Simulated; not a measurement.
# Angle-resolved view of BN on SnS2, part 2 of 4

Aim: the bands of BN on SnS2, sorted by sheet, and how their edges line up. Spin–orbit coupling is left out of the bands unless a step names it.

DFT, PBEsol, plane-wave PAW, default files, scalar-relativistic.

So far: The starting structure; Unfolding onto the small cell.

**2. Unfolding onto the small cell (continued)**

A(k,E), top over k along the path and E. Zero: valence-band maximum.

Values in eV⁻¹, 12 rows by 16 columns, each cell a mean:
```
0.0 0.0 0.0 0.0 0.0 0.0 0.0 0.0 0.0 0.0 0.0 0.0 0.0 0.0 0.0 0.0
0.0 0.0 0.0 0.0 0.0 0.0 0.0 0.0 0.0 0.0 0.0 0.0 0.0 0.0 0.0 0.0
0.0 0.0 0.0 0.0 0.0 0.0 0.0 0.0 0.0 0.0 0.0 0.0 0.0 0.0 0.0 0.1
1.3 0.3 0.0 0.0 0.0 0.0 0.0 0.0 0.0 0.0 0.0 0.0 0.0 0.0 0.5 1.4
0.1 0.8 0.1 0.0 0.0 0.0 0.1 0.1 0.0 0.0 0.0 0.1 0.8 1.2 0.9 0.1
0.0 0.5 0.2 0.0 0.0 0.5 2.7 1.8 0.1 0.0 0.1 0.7 0.6 0.3 0.1 0.0
0.0 0.0 0.6 0.0 0.2 1.8 0.4 1.2 1.2 0.0 0.1 0.6 0.0 0.0 0.0 0.0
0.0 0.0 0.6 0.1 0.8 0.7 0.0 0.1 1.1 0.8 0.7 0.2 0.0 0.0 0.0 0.0
0.0 0.0 0.2 1.1 1.1 0.1 0.0 0.0 0.4 0.9 1.0 0.0 0.0 0.0 0.0 0.0
0.0 0.0 0.0 1.2 0.7 0.0 0.0 0.0 0.5 0.8 1.2 1.1 0.3 0.0 0.0 0.0
0.0 0.0 0.2 0.6 1.3 0.1 0.0 0.0 0.3 1.1 0.0 0.4 1.3 0.7 0.0 0.0
0.0 0.0 0.7 0.5 0.5 1.1 0.8 0.9 1.0 0.7 0.0 0.0 0.0 0.6 0.0 0.0
```
Columns: k along the path (Å⁻¹) from 0 to 4.00; rows upwards: E (eV) from -5.31 to 2.11.

A(k,E), bottom over k along the path and E. Zero: valence-band maximum.

Values in eV⁻¹, 12 rows by 16 columns, each cell a mean:
```
0.06 0.51 0.71 0.41 0.35 0.24 0.19 0.23 0.31 0.30 0.13 0.26 0.82 0.75 0.44 0.07
0.37 0.49 0.02 0.02 0.01 0.15 0.23 0.21 0.07 0.22 0.19 0.42 0.16 0.02 0.28 0.37
0.47 0.03 0.01 0.01 0.01 0.01 0.17 0.07 0.01 0.04 0.33 0.11 0.01 0.01 0.02 0.43
0.06 0.03 0.02 0.02 0.02 0.01 0.02 0.01 0.01 0.02 0.03 0.02 0.01 0.02 0.03 0.06
0.52 0.46 0.31 0.51 0.30 0.15 0.09 0.10 0.17 0.21 0.32 0.18 0.16 0.24 0.44 0.53
1.74 1.32 1.10 0.67 0.71 0.91 1.00 0.99 0.80 0.80 1.27 0.97 0.53 0.89 1.58 1.79
0.12 0.13 0.50 0.40 0.33 0.15 0.11 0.18 0.25 0.22 0.16 0.60 0.53 0.89 0.15 0.12
0.36 0.46 0.15 0.28 0.11 0.31 0.11 0.18 0.40 0.66 0.49 0.80 0.70 0.16 0.50 0.36
1.67 0.92 0.24 0.20 0.44 0.26 0.09 0.09 0.24 0.15 0.29 0.21 0.37 0.55 1.34 1.75
0.19 0.63 0.51 0.47 0.47 0.06 0.01 0.03 0.26 0.17 0.05 0.15 1.07 1.07 0.32 0.12
0.02 0.29 0.78 0.57 0.25 0.12 0.02 0.05 0.14 0.37 0.04 0.36 0.30 0.26 0.26 0.02
0.10 0.05 0.03 0.06 0.03 0.20 0.60 0.46 0.09 0.23 0.67 0.48 0.13 0.05 0.06 0.10
```
Columns: k along the path (Å⁻¹) from 0 to 4.00; rows upwards: E (eV) from -5.31 to 2.11.

Peaks of A(k,E) at the labelled points: for each region the eleven nearest the zero at most, each over 6 % of that point's highest, and the highest may be left out; weight and spread sum the levels within three half widths or 0.3 eV, so near peaks share levels. Peaks of the spectral function, the first 40 of 48 rows:

```
point  weight on  E (eV)  A (1/eV)  weight near the peak  rms spread of levels (eV)
    K      total   -3.09     8.145                 1.327                      0.011
    K      total   -2.39     0.963                 0.146                      0.001
    K      total   -1.33      0.77                  1.14                      0.077
    K      total   -1.03     8.247                  1.51                      0.029
    K      total   -0.01     6.148                 0.983                          0
    K      total    0.79     3.257                 0.512                      0.005
    K        top   -0.01     6.023                 0.969                          0
    K     bottom   -3.09     8.121                 1.322                       0.01
    K     bottom   -2.39     0.942                 0.144                      0.001
    K     bottom   -1.33     0.757                 1.124                      0.078
    K     bottom   -1.03     8.142                 1.492                      0.029
    K     bottom    0.79     3.229                 0.511                      0.005
    Γ      total   -5.13     4.988                   0.9                      0.038
    Γ      total   -1.27     13.37                 2.709                      0.058
    Γ      total    0.79      1.21                 0.189                      0.005
    Γ      total    1.49     1.575                 0.246                          0
    Γ        top   -5.13     2.885                 0.469                      0.003
    Γ        top   -1.27     12.43                 2.024                      0.011
    Γ     bottom   -5.13     2.103                 0.431                       0.05
    Γ     bottom   -3.07     0.343                 0.061                      0.021
    Γ     bottom   -2.39     0.357                 0.056                      0.001
    Γ     bottom   -1.35     3.559                 0.661                      0.097
    Γ     bottom   -1.07     0.788                 0.703                      0.123
    Γ     bottom    0.79     1.201                 0.189                      0.005
    Γ     bottom    1.49     1.429                 0.223                          0
    M      total   -4.83     0.669                 0.175                       0.12
    M      total   -4.59     0.663                 0.175                       0.12
    M      total   -4.19     6.411                 1.039                      0.042
    M      total   -3.73     5.931                 0.964                      0.049
    M      total   -2.37      4.43                  0.71                      0.011
    M      total   -1.61     0.649                 0.113                      0.126
    M      total   -1.25     2.485                 0.519                      0.047
    M      total   -0.89      5.25                 1.036                      0.108
    M      total    1.73      3.25                  0.69                        0.1
    M      total    1.97     1.039                  0.69                        0.1
    M        top   -4.19      6.31                 0.997                      0.005
    M        top   -1.25     1.313                 0.213                      0.039
    M        top   -0.89     4.884                 0.793                      0.042
    M     bottom   -4.83     0.621                 0.173                       0.12
    M     bottom   -4.59     0.565                 0.173                       0.12
```

The DOS has structure finer than the step of the table below, so its rows give means over 2 eV, whole bins alone (the curve runs from -23.4 to 5.92 eV). Peaks (eV: height): total -21.4: 157, -11.7: 22.8, -1.0: 30.6, 5.5: 29.6; N 2p -4.6: 7.95, -4.0: 8.26, -3.2: 6.63, -2.7: 7.24; S 3p -4.6: 6.25, -2.6: 8.24, -1.0: 24.4, 2.0: 6.69; B 2p -14.7: 4.48, -4.6: 3.83, 4.8: 7.64, 5.4: 4.08; S 3s -11.7: 19.8.

Table of DOS by E, zero at the valence-band maximum; means over each step; 7 of 10 lines; values in states/eV/cell:

```
E (eV)    total     N 2p    S 3p     B 2p    S 3s    Sn 5p   Sn 5s
   -22     20.0        0  0.0555   1.2e-4  0.0409  0.00622  8.3e-4
   -20  0.00619        0       0        0       0        0       0
   -18     1.42   0.0358  1.7e-4    0.179  8.6e-5   1.1e-4  7.8e-6
   -16     4.19    0.197  7.5e-5     1.25  1.5e-4   7.3e-5  6.8e-6
   -14     5.02   0.0492  0.0756     1.30   0.959    0.218   0.369
   -12     6.37  0.00184  0.0807   0.0136    5.02    0.989   0.206
   -10    0.178    0.122  7.8e-5   0.0148  2.2e-5   1.2e-5  1.8e-5
    -8     6.73     3.14   0.700    0.809   0.165  0.00693    1.01
    -6     7.20     3.20   0.865     1.04   0.476   0.0639   0.797
    -4     15.5     5.61    4.55     2.63   0.300     1.81  0.0473
    -2     16.7     4.62    9.23     1.52   0.172    0.873  0.0380
     0     5.00     1.89    2.67    0.222  0.0112   0.0162   0.101
     2     3.76   0.0161    2.09  0.00788  0.0527    0.116    1.30
     4     5.95    0.156   0.784     1.41   0.424     2.56  0.0156
```

Simulated valence spectra by photon energy, shown to 13 eV, since a deeper line would dwarf them at some energies; the 100 % can be that line's tail at the edge; this run's widths, added to any smearing of the DOS itself: Gaussian 0.1 eV, Lorentzian 0.2 eV plus 0.05 an eV of depth. The intensity by binding energy, zero at the valence-band maximum; values in % of the maximum within 13 eV:

```
binding energy (eV)  21.2 eV  60 eV  1486.7 eV  5414.7 eV  8047.8 eV
                 -1     2.45   3.20       1.90      0.973      0.844
                  0     18.3   24.1       4.20       1.76       1.47
                  1     96.8   90.4       57.5       17.7       12.9
                  2     70.9   79.2       24.4       12.5       11.0
                  3     71.5   75.0       35.8       23.4       21.8
                  4     87.0   99.4       29.7       20.7       19.6
                  5     66.3   79.1       26.0       21.2       21.3
                  6     39.2   52.9       26.7       29.5       33.3
                  7     33.1   46.8       30.8       38.8       45.8
                  8     37.5   53.1       16.7       17.6       20.1
                  9     22.5   33.9       9.59       7.18       7.17
                 10     3.82   8.15       10.5       8.79       8.62
                 11        -   8.32       29.5       27.8       27.6
                 12        -   16.8       94.5       94.6       94.7
```

Maxima picked by a test of local sharpness, so broad peaks and shoulders can be missing; peaks within 0.45 eV of a curve's cut are left out. Valence peaks, by row, the first 40 of 43 rows:

```
photon energy (eV)  binding energy (eV)  height (% of the maximum within 13 eV)  main shell  its share (%)
              21.2                8.258                                   40.69        N 2p          78.84
              21.2                6.908                                    33.6        N 2p          74.01
              21.2                4.608                                   82.87        N 2p           64.5
              21.2                3.958                                   87.55        N 2p          65.82
              21.2                3.258                                   79.62        N 2p          60.12
              21.2                2.658                                   80.03        N 2p          59.59
              21.2                1.958                                   71.15        N 2p          64.89
              21.2                1.158                                     100        S 3p          46.97
                60                21.41                                   438.2       Sn 4d          99.74
                60                14.76                                   43.94        N 2s          67.09
                60                11.81                                   17.52        S 3s          60.36
                60                8.258                                   57.59        N 2p          79.75
                60                6.908                                   47.54        N 2p          74.88
                60                6.308                                   52.18        N 2p          76.84
                60                4.608                                   94.78        N 2p           80.7
                60                3.958                                     100        N 2p          82.46
                60                3.258                                    85.4        N 2p          80.21
                60                2.658                                   85.12        N 2p          80.17
                60                2.008                                   79.49        N 2p          83.73
                60                1.208                                   93.37        N 2p          71.24
              1487                21.41                                   877.6       Sn 4d           99.8
              1487                14.51                                   46.16        N 2s           60.4
              1487                11.81                                     100        S 3s          84.99
              1487                7.358                                   34.49       Sn 5s          50.48
              1487                5.958                                   26.81        S 3s           34.4
              1487                4.658                                   32.45        S 3p           34.2
              1487                3.908                                    30.2        S 3p          39.15
              1487                2.658                                   36.55        S 3p          52.62
              1487                1.108                                   59.76        S 3p          84.52
              5415                21.41                                   336.9       Sn 4d          99.58
              5415                11.81                                     100        S 3s          86.75
              5415                7.358                                   45.81       Sn 5s          77.08
              5415                4.708                                   24.18       Sn 5p          45.74
              5415                3.908                                   20.86       Sn 5p          48.31
              5415                3.258                                   23.88       Sn 5p          51.45
              5415                1.158                                   18.93        S 3p          66.32
              8048                21.41                                   223.4       Sn 4d          99.39
              8048                11.81                                     100        S 3s          86.73
              8048                7.358                                   54.78       Sn 5s          82.57
              8048                4.708                                   23.41       Sn 5p          47.12
```

From the valence-band maximum. The planar mean, electrostatic potential by z:

```
z (Å)  planar mean, electrostatic potential (eV)
    0                                       5.99
    1                                       6.10
    2                                       6.11
    3                                       6.11
    4                                       6.11
    5                                       6.06
    6                                       4.85
    7                                      -4.40
    8                                      -4.26
    9                                      -3.68
   10                                      -4.84
   11                                       4.33
   12                                       4.78
   13                                      -19.9
   14                                       1.17
   15                                       5.73
   16                                       5.88
   17                                       5.88
   18                                       5.88
   19                                       5.88
   20                                       5.96
```

The intensity has structure finer than the step of the table below, so its rows give means over 1 eV, whole bins alone (the curve runs from -23.4 to 1.42 eV). Peaks (eV: height): N K -8.3: 56.5, -4.1: 99.8; N K, E along x -8.3: 84.1, -4.1: 115; N K, E along y -8.3: 84.1, -4.1: 115; N K, E along z -0.9: 220; B K -14.7: 67.1, -8.2: 35.6, -4.1: 100.0.

Shapes are the site's partial DOS without matrix elements, which overweights lines from ligand s bands. Table of intensity by emission energy less the core level's binding energy, zero at the valence-band maximum; means over each step; 7 of 13 lines; values in % of the unpolarised maximum:

```
emission energy less the core level's binding energy (eV)    N K  N K, E along x  N K, E along y  N K, E along z    B K  B K, E along x  B K, E along y
                                                      -22  0.168           0.218           0.218          0.0664  0.725            1.05            1.05
                                                      -21  0.205           0.271           0.271          0.0741   1.02            1.49            1.49
                                                      -20  0.267           0.359           0.359          0.0833   1.57            2.31            2.31
                                                      -19  0.402           0.555           0.555          0.0948   2.93            4.34            4.34
                                                      -18  0.906            1.30            1.30           0.111   8.47            12.6            12.6
                                                      -17   2.15            3.16            3.16           0.131   23.3            34.8            34.8
                                                      -16   3.03            4.47            4.47           0.152   40.2            60.2            60.2
                                                      -15   2.74            4.02            4.02           0.180   61.1            91.5            91.5
                                                      -14   1.44            2.06            2.06           0.222   40.1            59.7            59.7
                                                      -13   1.02            1.38            1.38           0.285   9.08            13.1            13.1
                                                      -12   1.29            1.74            1.74           0.389   4.14            5.36            5.36
                                                      -11   2.09            2.92            2.92           0.429   2.82            3.78            3.78
                                                      -10   5.63            8.18            8.18           0.545   3.57            5.03            5.03
                                                       -9   32.9            48.9            48.9           0.795   16.3            24.0            24.0
                                                       -8   50.7            75.5            75.5            1.30   31.1            45.9            45.9
                                                       -7   43.1            63.2            63.2            2.90   23.1            32.7            32.7
                                                       -6   52.9            72.1            72.1            14.6   37.2            43.7            43.7
                                                       -5   79.7            90.0            90.0            59.1   76.3            68.5            68.5
                                                       -4   95.6             107             107            72.7   94.6            91.7            91.7
                                                       -3   80.3            74.3            74.3            92.3   71.7            56.9            56.9
                                                       -2   78.7            54.1            54.1             128   57.7            37.4            37.4
                                                       -1   78.1            16.2            16.2             202   35.2            10.7            10.7
                                                        0   30.2            2.21            2.21            86.0   6.43            1.44            1.44
```

Recipe: projected DOS times atomic cross section and asymmetry factor (linear light, 30° from the polarisation), occupied states only, Fermi edge at 77 K, a Lorentzian width of 0.2 eV growing by 0.05 eV per eV of binding energy, and a resolution of 0.1 eV. Each atom is damped by exp[−depth/(λ cos θ)], θ = 0° from the normal, λ from the universal curve. Curves are cut 10 eV under the photon energy, above any shell that the free atom's threshold puts out of reach, or at the lower edge of the window: 10.7 eV at 21.2 eV, 23.4 eV at 60 eV, 23.4 eV at 1486.7 eV, 23.4 eV at 5414.7 eV and 23.4 eV at 8047.8 eV. Matrix elements of the solid and inelastic losses aren't modelled, nor non-dipole terms, which matter above 3 keV.

Share of each shell in the spectrum's area (%), by photon energy:

```
shell  21.2 eV  60 eV  1486.7 eV  5414.7 eV  8047.8 eV
 S 3s      0.0    1.6        9.2       19.2       24.0
 S 3p     17.9    2.7        4.6        2.4        1.9
Sn 5s      0.0    0.1        2.0        8.3       13.2
Sn 5p      1.7    0.1        1.8        4.7        5.9
Sn 4d      0.0   52.2       76.4       59.8       49.3
 N 2s      0.0    6.7        4.8        4.9        5.1
 N 2p     65.5   31.2        0.5        0.1        0.1
 B 2s      1.9    2.5        0.6        0.5        0.5
 B 2p     13.0    3.0        0.0        0.0        0.0
```

Regions along c: top from 11.6 to 20.1 Å, bottom from 0.3 to 11.6 Å.

States with weight above 0.08 nearest the zero at K of the zone, within the window kept, -5.6 to 2.1 eV (levels that the program groups as degenerate share a row):

```
E (eV)  weight, total  weight, top  weight, bottom
 -3.09           0.41         0.00            0.41
 -2.38           0.10         0.00            0.10
 -1.07           0.11         0.00            0.11
 -1.07           0.23         0.01            0.23
 -1.03           0.71         0.01            0.71
 -1.02           0.36         0.00            0.36
 -0.94           0.09         0.00            0.09
  0.00           0.98         0.97            0.01
  0.79           0.34         0.00            0.34
  0.80           0.17         0.00            0.17
```

States with weight above 0.08 nearest the zero at Γ of the zone, within the window kept, -5.6 to 2.1 eV (levels that the program groups as degenerate share a row):

```
E (eV)  weight, total  weight, top  weight, bottom
 -5.14           0.79         0.47            0.32
 -1.36           0.59         0.03            0.56
 -1.27           1.99         1.99            0.00
  0.79           0.13         0.00            0.13
  1.49           0.25         0.02            0.22
```

States with weight above 0.08 nearest the zero at M of the zone, within the window kept, -5.6 to 2.1 eV (levels that the program groups as degenerate share a row):

```
E (eV)  weight, total  weight, top  weight, bottom
 -4.18           1.00         1.00            0.00
 -3.73           0.46         0.00            0.46
 -3.73           0.46         0.00            0.46
 -2.38           0.35         0.00            0.34
 -2.37           0.35         0.00            0.34
 -1.25           0.31         0.19            0.13
 -1.17           0.14         0.01            0.14
 -0.89           0.80         0.77            0.03
  1.71           0.28         0.01            0.27
  1.74           0.27         0.01            0.27
```

The largest force component on a free atom is 0.056 eV/Å, a little over the usual target of 0.03 eV/Å.

Wall times in the study that this comes from, which may hold more runs than are used here (PBEsol, Sn4B9S8N9, 30 atoms, k-mesh 6×6×1, cutoff 420 eV), all on 8 threads of Arm Neoverse V1, shared host:

| run | wall time |
| --- | --- |
| SCF, states at listed k-points, fields at the nuclei and DOS | 2.2 min |
| SCF and states at listed k-points | 2.2 min |
| SCF and DOS (altered settings) | 21 s |

(Continued in part 3 of 4.)

[Logs are printed without paths, hosts, clocks, repeated set-up lines and the standing remarks that a program may print on its own settings, such as how far it seeks lower states.]

[Hosts, paths, dates, database ids (printed as entryN), source tags and the programs' standing remarks are cut or masked in the printed files.]

[Maps of the electrostatic potential energy from the program leave out the sawtooth potential of an applied field or a dipole correction, so their vacuum need not be flat; work functions include it.]
